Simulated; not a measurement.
# Simulated STM of Mo2NCl2 MXene, 2 layers, AA, part 3 of 4

Aim: Tersoff-Hamann images and vacuum spectra of Mo2NCl2 MXene, 2 layers, AA.

Plane-wave DFT, PBE-D3(BJ), built-in PAW (the session's first sound run).

So far. Step 2 (Relaxing the slab): The lattice constant a goes from 2.953 to 2.943 Å.

## 3. Band densities for the images (continued)

Level of this step: plane-wave DFT, PBE-D3(BJ), built-in PAW; Tersoff-Hamann images.

Band density in the ca plane at fractional y = 0.333, with atoms of Mo and Cl within 0.2 Å of it.

Ten steps, logarithmic in the rise over the least value, from '0' (0.00 Å⁻³) to '9' (0.61 Å⁻³), each cell a mean:
```
57753466642112333457997543567644666431000000
56642566653111113589999743466534666531000000
46642555653111113699999753456524545532000000
56653567653111123579998743466534676531000000
57764466542112344457986544567644566421000000
57875334321123455446775445568864343311000000
57886322221123555445664455568864222210000000
57875344321123454446775445568754344321000000
```
Columns run along c (16.0 Å, from fractional 0.38 to 0.87 of the cell), rows up along a (2.9 Å). Atoms in or near the plane, at fractional coordinates: Cl at (0.45, 0.67), Mo at (0.60, 0.67), Cl at (0.74, 0.67).

By hand: a state at energy E under a flat barrier decays with κ = 0.512 √(barrier in eV) Å⁻¹. For the window at +0.8 V the mean barrier is 4.22 − (+0.40) = 3.82 eV, so κ = 1.00 Å⁻¹ for states at the zone centre; the fit gives 1.16 Å⁻¹. It is larger, as for states with momentum along the surface, which decay faster.

Over the biases and setpoints the corrugation runs from 0.037 to 0.080 Å.

## 4. Another functional: hamiltonian.xc = "rpbe"

This step: plane-wave DFT, RPBE, built-in PAW; Tersoff-Hamann images, but for the change named below.

The geometry is kept and the functional is RPBE; other changes against the main runs: but for the change named below files and no dispersion term, which doesn't act on the electrons.

input.yaml

```yaml
crystal:
  lattice:
    - [2.9433359911, 0.0, 0.0]
    - [-1.4716679956, 2.5490037402, 0.0]
    - [0.0, 0.0, 32.9950870537]
  atoms:
    - { symbol: Cl, position: [0.3333333333, 0.6666666667, 0.2576141104] }
    - { symbol: Mo, position: [0.6666666667, 0.3333333333, 0.3129827791] }
    - { symbol: "N", position: [0.0, 0.0, 0.3552525887] }
    - { symbol: Mo, position: [0.3333333333, 0.6666666667, 0.3975308684] }
    - { symbol: Cl, position: [0.6666666667, 0.3333333333, 0.4527622213] }
    - { symbol: Cl, position: [0.3333333333, 0.6666666667, 0.5472377787] }
    - { symbol: Mo, position: [0.6666666667, 0.3333333333, 0.6024691316] }
    - { symbol: "N", position: [0.0, 0.0, 0.6447474113] }
    - { symbol: Mo, position: [0.3333333333, 0.6666666667, 0.6870172209] }
    - { symbol: Cl, position: [0.6666666667, 0.3333333333, 0.7423858896] }
kpoints:
  mp_grid: { grid: [24, 24, 1] }
hamiltonian:
  xc: rpbe
scf:
  occupations: { method: fermi_dirac, width: 0.05 }
  convergence: { dr2_threshold: 1.0e-09 }
  n_extra_bands: 18
efield:
  axis: 3
  dipole_correction: true
  ramp_position: 0.97
  ramp_width: 0.06
output:
  band_densities: [{ e_range: [-2.0, 0] }, { e_range: [0, 2.0] }]
  write_potential: true
  write_density: true
  volumetric_format: npy
```

Command:

```sh
dft run input.yaml --threads 4 --pin off --max-ram 12288MiB --backend cpu --events-out ev --progress --plain --runs-dir out
```

Numbers of over 12 decimals in the logs are rounded to 6 here.

Output:

```text
[...]
Crystal: 10 atoms, lattice volume = 247.548 Å³
Basis set: ecut = 420 eV, 4779 PW (Γ)
Bands: 65, of which v1, the nominal top of the filled ones, is band 47 counted from 1 (46 counted from 0)
Symmetry: 6 space group operations
k-points: 61 of 576 (time reversal used)
[...]
SCF iter   1: F=—  HF=-24957.772967 eV  |F-HF|=—  |Δ(HF+E_count)|=         —  Δρ=8.51e-3  dr2=6.54e-1  ethr=1.77e-3  p=0.000 e·Å  D=2.04e-13 V/Å  ΔV_dip=-0.00 eV  dr2_dipole=5.25e-8  V_vac-E_F(+/−)=5.20/5.20 eV  ⟨swp⟩=8.9  Hψ=20758  notcnv=0  defer=202
[...]
SCF iter   9: F=-24957.712541 eV  HF=-24957.712541 eV  |F-HF|=1.16e-10  |Δ(HF+E_count)|=   2.40e-9  Δρ=4.39e-7  dr2=6.62e-10  ethr=1.06e-12  p=0.000 e·Å  D=6.52e-9 V/Å  ΔV_dip=-0.00 eV  dr2_dipole=2.85e-14  V_vac-E_F(+/−)=4.11/4.11 eV  ⟨swp⟩=13.3  Hψ=18244  notcnv=0
SCF 1 converged in 9 iterations: F = -24957.712541 eV  dr2 = 6.62e-10
[...]
SCF converged after 9 iterations
Free energy (F): -24957.712541 eV
[...]
Internal energy: -24957.667231 eV  (E = F + TS)
E sigma→0 (E₀):  -24957.689886 eV
Entropy (-TS):   -0.045310 eV (-4.531 meV/atom)
Fermi energy:    6.808953 eV
Dipole field:    D = -0.000000 V/Å  (p = -0.000000 e·Å, saw-weighted, corrected)
Work function:   Φ+ = 4.1094 eV   Φ− = 4.1094 eV
[...]
--- Band table (eV; the first three rows and the last of 61) ---
  k-point 0: bands = [... 43 lower, 5.6014, 5.6090, 5.6090, 6.1190, 6.1396, 6.5527, 6.5527, 6.5537, ... 14 higher]
  k-point 1: bands = [... 43 lower, 5.5701, 5.6454, 5.6541, 6.1544, 6.1783, 6.5463, 6.5484, 6.5969, ... 14 higher]
  k-point 2: bands = [... 43 lower, 5.4134, 5.7478, 5.7578, 6.2050, 6.2360, 6.5218, 6.5275, 6.7168, ... 14 higher]
  k-point 60: bands = [... 43 lower, 6.3857, 6.5006, 6.5006, 6.5203, 6.5203, 7.7470, 7.7470, 7.7735, ... 14 higher]
--- Band densities, each state counted as filled ---
  window                                       electrons  max residual (eV)  cut levels
  e_range: [-2, 0]                             10.423611             4.2e-6           0
  e_range: [0, 2]                              13.777778             4.6e-4           0
```

Run time: 40 s. Hardware: 4 threads of Arm Neoverse V1, shared host; peak memory 1.3 GiB; 2.6 min of CPU time.

This step gave:

```yaml
energy_at_zero_smearing: -24957.6899 eV
work_function_upper_face: 4.109 eV
dipole_along_the_normal: -2.71e-7 e·Å
decay_constant_at_minus_2_v: 1.248 Å⁻¹
decay_constant_at_plus_2_v: 1.068 Å⁻¹
```

Tip height over the top atom over a1 and a2. Constant current at the density 2.101e-05 e/Å^3, sample bias -2 V.

Values in Å, 12 rows by 16 columns, each cell a mean:
```
3.495 3.495 3.495 3.495 3.495 3.496 3.495 3.495 3.495 3.496 3.496 3.495 3.495 3.495 3.495 3.495
3.496 3.495 3.494 3.492 3.491 3.490 3.489 3.489 3.490 3.491 3.492 3.494 3.495 3.496 3.496 3.496
3.497 3.495 3.492 3.490 3.487 3.485 3.485 3.485 3.487 3.490 3.492 3.495 3.498 3.499 3.500 3.499
3.500 3.496 3.491 3.487 3.484 3.482 3.483 3.485 3.488 3.493 3.497 3.501 3.503 3.505 3.504 3.503
3.500 3.495 3.491 3.487 3.484 3.484 3.485 3.489 3.494 3.499 3.503 3.507 3.509 3.510 3.508 3.505
3.501 3.495 3.491 3.487 3.486 3.487 3.490 3.495 3.501 3.506 3.510 3.513 3.515 3.514 3.511 3.507
3.501 3.496 3.492 3.490 3.490 3.493 3.497 3.503 3.509 3.513 3.516 3.518 3.518 3.515 3.512 3.507
3.500 3.496 3.493 3.492 3.494 3.498 3.503 3.508 3.513 3.517 3.519 3.520 3.518 3.515 3.511 3.506
3.498 3.495 3.495 3.495 3.498 3.502 3.507 3.512 3.516 3.518 3.519 3.519 3.516 3.512 3.508 3.503
3.496 3.495 3.495 3.497 3.501 3.505 3.509 3.512 3.514 3.515 3.515 3.514 3.511 3.508 3.504 3.500
3.495 3.495 3.496 3.498 3.501 3.504 3.507 3.509 3.510 3.510 3.509 3.508 3.505 3.502 3.499 3.497
3.495 3.495 3.496 3.497 3.499 3.501 3.502 3.503 3.504 3.503 3.503 3.501 3.499 3.498 3.496 3.495
```
Columns: a1 from 0 to 0.95; rows upwards: a2 from 0 to 0.95.

Tip height over the top atom over a1 and a2. Constant current at the density 6.833e-05 e/Å^3, sample bias +2 V.

Ten even steps from '_' (3.475 Å) to '@' (3.517 Å):
```
____..::--++**####%%%%####**++--::..____
__..::--==++####%%%%%%####++==--::..____
..::--==++##%%%%@@@@%%%%##++==--::......
::--==++##%%%%@@@@@@%%%%##++==--::::::::
==++++##%%%%@@@@@@@@%%%%##++++==--------
++**##%%%%@@@@@@@@@@%%%%##**++==========
**####%%@@@@@@@@@@@@%%####**++++====++++
####%%@@@@@@@@@@@@@@%%####**++++++++++**
##%%%%@@@@@@@@@@@@%%%%####************##
##%%%%%%%%%%%%%%%%%%######**********####
######%%%%%%%%############********######
########################**********######
****++++++++****************************
++++======++++++++******************++++
==--------====++++****************++++==
::::::::::--====++**************++====--
........::--====++****####****++====--::
______..::--==++++**######**++++==--::..
______..::--==++**########**++==--::..__
______..::==++**##########**++==::..____
```
Columns: a1 from 0 to 0.95; rows upwards: a2 from 0 to 0.95.

The work function comes to 4.11 eV, -0.11 eV from the first level.

## 5. Another functional: hamiltonian.xc = "r2scan"

This step: plane-wave DFT, r2SCAN, built-in PAW; Tersoff-Hamann images, but for the change named below.

The geometry is kept and the functional is r2SCAN; other changes against the main runs: but for the change named below files, cutoff 420 → 500 and no dispersion term, which doesn't act on the electrons.

Edit input.yaml of step 4 so:

```diff
@@ -19,3 +19,3 @@
 hamiltonian:
-  xc: rpbe
+  xc: r2scan
 scf:
```

Output:

```text
[...]
Crystal: 10 atoms, lattice volume = 247.548 Å³
Basis set: ecut = 500 eV, 6373 PW (Γ), exchange–correlation on 96×96×972 points (64 copies of the dense FFT grid, shifted against one another)
Bands: 65, of which v1, the nominal top of the filled ones, is band 47 counted from 1 (46 counted from 0)
Symmetry: 6 space group operations
k-points: 61 of 576 (time reversal used)
[...]
SCF iter   1: F=—  HF=-24977.762041 eV  |F-HF|=—  |Δ(HF+E_count)|=         —  Δρ=1.29e-2  dr2=6.26e-1  dr2_τ=4.36e-1  ethr=1.77e-3  p=0.000 e·Å  D=4.79e-13 V/Å  ΔV_dip=-0.00 eV  dr2_dipole=2.23e-7  V_vac-E_F(+/−)=5.24/5.24 eV  ⟨swp⟩=8.8  Hψ=20935  notcnv=0  defer=224
[...]
SCF iter  12: F=-24977.900120 eV  HF=-24977.900120 eV  |F-HF|=5.20e-10  |Δ(HF+E_count)|=  4.26e-10  Δρ=1.39e-7  dr2=5.67e-10  dr2_τ=4.91e-12  ethr=1.00e-12  p=-0.000 e·Å  D=-1.36e-8 V/Å  ΔV_dip=0.00 eV  dr2_dipole=1.15e-11  V_vac-E_F(+/−)=4.36/4.36 eV  ⟨swp⟩=3.8  Hψ=10290  notcnv=0
SCF 1 converged in 12 iterations: F = -24977.900120 eV  dr2 = 5.67e-10
[...]
SCF converged after 12 iterations
an eigenvalue changed by more than its tolerance at an iteration that met the thresholds in force, so the SCF went on 2 times, its first undamped step at iteration 11: the last check found none over its tolerance
Free energy (F): -24977.900120 eV
[...]
Internal energy: -24977.857011 eV  (E = F + TS)
E sigma→0 (E₀):  -24977.878566 eV
Entropy (-TS):   -0.043109 eV (-4.311 meV/atom)
Fermi energy:    6.593711 eV
Dipole field:    D = -0.000004 V/Å  (p = -0.000006 e·Å, saw-weighted, corrected)
Work function:   Φ+ = 4.3621 eV   Φ− = 4.3619 eV
[...]
--- Band table (eV; the first three rows and the last of 61) ---
  k-point 0: bands = [... 43 lower, 5.3298, 5.3380, 5.3380, 5.8747, 5.8984, 6.3136, 6.3136, 6.3147, ... 14 higher]
  k-point 1: bands = [... 43 lower, 5.2949, 5.3731, 5.3823, 5.9098, 5.9366, 6.3071, 6.3094, 6.3586, ... 14 higher]
  k-point 2: bands = [... 43 lower, 5.1320, 5.4781, 5.4884, 5.9657, 5.9980, 6.2821, 6.2880, 6.4801, ... 14 higher]
  k-point 60: bands = [... 43 lower, 6.1671, 6.2659, 6.2659, 6.2867, 6.2867, 7.5514, 7.5514, 7.5779, ... 14 higher]
--- Band densities, each state counted as filled ---
  window                                       electrons  max residual (eV)  cut levels
  e_range: [-2, 0]                             10.131944             2.2e-6           0
  e_range: [0, 2]                              13.000000             4.4e-4           0
```

It took 91 s on 4 threads; peak memory 2 GiB.

This step gave:

```yaml
energy_at_zero_smearing: -24977.8786 eV
work_function_upper_face: 4.362 eV
dipole_along_the_normal: -5.63e-6 e·Å
decay_constant_at_minus_2_v: 1.307 Å⁻¹
decay_constant_at_plus_2_v: 1.139 Å⁻¹
```

Tip height over the top atom over a1 and a2. Constant current at the density 1.228e-05 e/Å^3, sample bias -2 V.

Ten even steps from '0' (3.482 Å) to '9' (3.518 Å):
```
444444444444444444444444
444433333333333333344444
444333322222222333344444
443332211111112233344444
443322111001112233445555
443321100000112334455555
543211000000112345555555
543211000001123455666665
543210000001234556677665
543210000012345667777766
543211001123456678888766
543211111234567788888776
543211112345678899998876
543222223456788999998876
543322334566789999998766
543333345567899999998765
543333455678899999988765
443334456678899999887665
444444556778899998877655
444445556778888888776555
444445556677788777665554
444445556666777666655544
444445555566666655555444
444444455555555555444444
```
Columns: a1 from 0 to 0.958; rows upwards: a2 from 0 to 0.958.

Tip height over the top atom over a1 and a2. Constant current at the density 3.622e-05 e/Å^3, sample bias +2 V.

Ten even steps from '_' (3.483 Å) to '@' (3.520 Å):
```
______..::--====++************++====--::..______
____..::--====++**##########**++====--::..______
....::--==++++**####%%%%####**++++==--::....____
..::--==++++####%%%%%%%%%%####++++==--::........
::--==++++####%%%%@@@@%%%%####++++==--::........
--====++####%%@@@@@@@@@@%%####++====--::::..::::
====++**##%%@@@@@@@@@@@@%%##**++====--::::::::--
==++**##%%%%@@@@@@@@@@%%%%##**++==----::::::----
++**####%%@@@@@@@@@@@@%%####**++==----::::----==
++**##%%%%@@@@@@@@@@%%%%##**++====----------====
++**##%%%%%%@@@@%%%%%%##**++++====--------====++
++**####%%%%%%%%%%####**++++====----------====++
++**################**++++====------------====++
++******######******++++====--------------====++
++++++++++++++++++++======----------------======
======++++++============------------------======
================--------------------------------
------------------------------------------------
::::::::::::::::::::--------------------::::::::
............::::::::------------------::::::::..
..____........::::----============----::::......
________....::::----==============----::::....__
________....::----====++++++++====----::....____
______....::--====++++++++++++++====--::....____
```
Columns: a1 from 0 to 0.958; rows upwards: a2 from 0 to 0.958.

The work function comes to 4.36 eV, +0.15 eV from the first level.

## 6. Varying the input

This step: plane-wave DFT, PBE-D3(BJ), built-in PAW; Tersoff-Hamann images.

A run with a changed input: it repeats the earlier run that gave the images with kpoints.mp_grid.grid from [24, 24, 1] to [6, 6, 1]; its output block differs too.

Edit input.yaml of step 5 so:

```diff
@@ -17,5 +17,6 @@
 kpoints:
-  mp_grid: { grid: [24, 24, 1] }
+  mp_grid: { grid: [6, 6, 1] }
 hamiltonian:
-  xc: r2scan
+  xc: pbe
+  dispersion: d3bj
 scf:
```

Output:

```text
[...]
Crystal: 10 atoms, lattice volume = 247.548 Å³
Basis set: ecut = 420 eV, 4779 PW (Γ)
Bands: 65, of which v1, the nominal top of the filled ones, is band 47 counted from 1 (46 counted from 0)
Symmetry: 6 space group operations
k-points: 7 of 36 (time reversal used)
[...]
SCF iter   1: F=—  HF=-24916.180925 eV  |F-HF|=—  |Δ(HF+E_count)|=         —  Δρ=9.73e-3  dr2=1.33e0  ethr=1.77e-3  p=0.000 e·Å  D=2.04e-13 V/Å  ΔV_dip=-0.00 eV  dr2_dipole=3.32e-5  V_vac-E_F(+/−)=5.18/5.18 eV  ⟨swp⟩=8.4  Hψ=2268  notcnv=0  defer=17
[...]
SCF iter  11: F=-24916.100637 eV  HF=-24916.100637 eV  |F-HF|=3.27e-10  |Δ(HF+E_count)|=  3.57e-10  Δρ=1.65e-7  dr2=2.16e-10  ethr=1.06e-12  p=-0.000 e·Å  D=-4.25e-8 V/Å  ΔV_dip=0.00 eV  dr2_dipole=6.09e-11  V_vac-E_F(+/−)=4.11/4.11 eV  ⟨swp⟩=13.3  Hψ=1552  notcnv=0
SCF 1 converged in 11 iterations: F = -24916.100637 eV  dr2 = 2.16e-10
[...]
SCF converged after 11 iterations
Free energy (F): -24916.100637 eV
[...]
Internal energy: -24916.057447 eV  (E = F + TS)
E sigma→0 (E₀):  -24916.079042 eV
Entropy (-TS):   -0.043189 eV (-4.319 meV/atom)
Fermi energy:    6.799396 eV
Dipole field:    D = 0.000009 V/Å  (p = 0.000013 e·Å, saw-weighted, corrected)
Work function:   Φ+ = 4.1141 eV   Φ− = 4.1144 eV
[...]
--- Band table (eV; the first three rows and the last of 7) ---
  k-point 0: bands = [... 43 lower, 5.5232, 5.5310, 5.5310, 6.0276, 6.0490, 6.4734, 6.4734, 6.4744, ... 14 higher]
  k-point 1: bands = [... 43 lower, 4.9568, 6.0340, 6.0418, 6.1257, 6.1446, 6.2570, 6.3459, 6.9731, ... 14 higher]
  k-point 2: bands = [... 43 lower, 5.0357, 6.7284, 6.8506, 6.9200, 7.0897, 7.5494, 7.5494, 7.7511, ... 14 higher]
  k-point 6: bands = [... 43 lower, 6.2970, 6.4273, 6.4273, 6.4462, 6.4462, 7.6557, 7.6557, 7.6878, ... 14 higher]
--- Band densities, each state counted as filled ---
  window                                       electrons  max residual (eV)  cut levels
  e_range: [-2, 0]                              9.444444             2.3e-6           0
  e_range: [0, 2]                              14.222222             4.4e-4           0
```

It took 4.6 s on 4 threads; peak memory 0.66 GiB; 17 s of CPU time.

```csv
quantity,this run,earlier run,difference
"work function, upper face (eV)",4.114,4.217,-0.10
decay constant at -2 V (Å⁻¹),1.242,1.265,-0.023
"corrugation at -2 V, setpoint from 3.5 Å (Å)",0.03881,0.03653,0.0023
decay constant at +2 V (Å⁻¹),1.101,1.089,0.012
"corrugation at +2 V, setpoint from 3.5 Å (Å)",0.04062,0.04235,-0.0017
```

What moves beyond 0.01 in its unit (for the dipole 0.5 % and 5e-5 e·Å, for corrugations under 0.1 Å a tenth of their size): work function, upper face (-0.103 eV), decay constant at -2 V (-0.0229 Å⁻¹) and decay constant at +2 V (+0.0118 Å⁻¹).

The change shows in the results, which are not taken further.

(Continued in part 4 of 4.)

[Logs are printed without paths, hosts, clocks, repeated set-up lines and the standing remarks that a program may print on its own settings, such as how far it seeks lower states.]

[Hosts, paths, dates, database ids (printed as entryN), source tags and the programs' standing remarks are cut or masked in the printed files.]
